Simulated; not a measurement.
# Calculated records

```
CaV3: relaxing a made-up structure
1.0
     4.10082    0.00000    0.00000
     0.00000    4.10082    0.00000
     0.00000    0.00000    4.10082
V Ca
3 1
Direct
  0.00000 0.50000 0.50000
  0.50000 0.00000 0.50000
  0.50000 0.50000 0.00000
  0.00000 0.00000 0.00000
# method: DFT, PBE, plane-wave PAW, default files, scalar-relativistic, ferromagnetic start, cell and ions relaxed at zero pressure
# program: unnamed code
# settings: cutoff 420 eV, 7×7×7 k-mesh, Fermi-Dirac occupations, smearing width 0.05 eV, collinear spin, starting moments 2 2 2 0 μB
# cost: 1 run, 9.4 s in all on 4 threads of Arm Neoverse V1, shared host (the runs of this entry)
# notes: The run is spin-polarised, with a total moment of 0.99 μB a cell (absolute 0.99).
# space group, relaxed: Pm-3m
# conventional cell: a = 4.101, b = 4.101, c = 4.101 Å; α = 90.0°, β = 90.0°, γ = 90.0°
# volume per atom: 17.24 Å³ (guess 17.52)
# total moment: 0.99 μB in the cell of 4 atoms
```

[Logs are printed without paths, hosts, clocks, repeated set-up lines and the standing remarks that a program may print on its own settings, such as how far it seeks lower states.]

[Hosts, paths, dates, database ids (printed as entryN), source tags and the programs' standing remarks are cut or masked in the printed files.]
